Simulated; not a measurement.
# LaN (model cell, started as zinc blende): vibrational entropy S against temperature, fitted and tested on a withheld row

System: LaN (model cell, started as zinc blende), 1 La and 1 N in the cell, space group F-43m. Cell as run: a = 3.893, b = 3.893, c = 3.893 Å, angles 60.0, 60.0, 60.0°, 2 atoms. From the study “LaN (model cell, started as zinc blende): phonons and vibrational spectra”.

Method: DFT LDA, scalar-relativistic, plane waves, PAW. Settings shared by all rows: cutoff 420 eV, 8×8×8 k-mesh, 4×4×4 q-mesh, fixed occupations. The program's warnings: phonon interpolation lacks quadrupole term. Without the field, the optical modes at Γ form one degenerate level at 357 cm⁻¹. With the macroscopic field of the longitudinal modes the top of the zone-centre spectrum lies at 525 cm⁻¹, against 357 cm⁻¹ without it. The tensors are the static, non-resonant ones, while 532 nm light (2.33 eV) lies above the computed gap. Spin-orbit coupling is left out, which can matter for the heavy elements here. The starting cell was built on a prototype and not taken from a measurement, so the phase need not exist.

Harmonic thermodynamic functions per atom, from the density of states. Interpolated from a 4×4×4 q mesh.

Computed values, one withheld:

```tsv
temperature (K)	vibrational entropy S (J/mol-atom/K)
0	0.00
50	3.50
100	9.52
200	19.97
300	28.09
400	34.46
500	39.63
600	43.96
700	?
800	50.91
900	53.79
1000	56.37
```

Q: Choose a law, fit it, and give the withheld vibrational entropy S (temperature = 700 K).

**Law.** At high temperature the harmonic entropy is S = 3R [ln(T/θ₀) + 1] + b/T², with kθ₀ the geometric mean of ħω, so S − 3R ln T is a straight line in 1/T² (3R = 24.943 J/(mol K), T in K). Only rows from 300 K up are used. In symbols, S − 3R ln T = c0 + c1 (10⁴/T²), with vibrational entropy S in J/mol-atom/K.

**Fit.** Least squares on 7 rows: the means are 0.0399084 for 10⁴/T² and -115.4 for S − 3R ln T; the sums about the means are Sxx = 0.00797109 and Sxy = 0.138176. So c1 = Sxy/Sxx = 17.3346 and c0 = -115.4 − c1 × 0.0399084 = -116.092.

```tsv
temperature (K)	10⁴/T²	S − 3R ln T	computed	fit	computed − fit
300	0.11111	-114.1817	28.09	28.106	-0.016
400	0.0625	-114.9875	34.46	34.439	0.021
500	0.04	-115.3835	39.63	39.615	0.015
600	0.027778	-115.6012	43.96	43.951	0.009
800	0.015625	-115.8269	50.91	50.916	-0.006
900	0.012346	-115.8849	53.79	53.797	-0.007
1000	0.01	-115.9329	56.37	56.384	-0.014
```

The intercept is 3R (1 − ln θ₀), so θ₀ = exp(1 − c0/3R) = 285 K, or 198 cm⁻¹.

**Prediction.** At temperature = 700 K, 10⁴/T² = 0.020408, the fit gives S − 3R ln T = -115.7382, so the law predicts 47.668 J/mol-atom/K. The computed value is 47.67 J/mol-atom/K, within one unit of its last digit of the prediction. The row lies between fitted rows, so this is an interpolation.

Measured cost: 4.7 min on 4 threads of Arm Neoverse V2, overloaded host (DFPT phonons and Raman tensors, LDA, LaN, 2 atoms, k-mesh 8×8×8, cutoff 420 eV, q-mesh 4×4×4).

[Logs are printed without paths, hosts, clocks, repeated set-up lines and the standing remarks that a program may print on its own settings, such as how far it seeks lower states.]

[Hosts, paths, dates, database ids (printed as entryN), source tags and the programs' standing remarks are cut or masked in the printed files.]
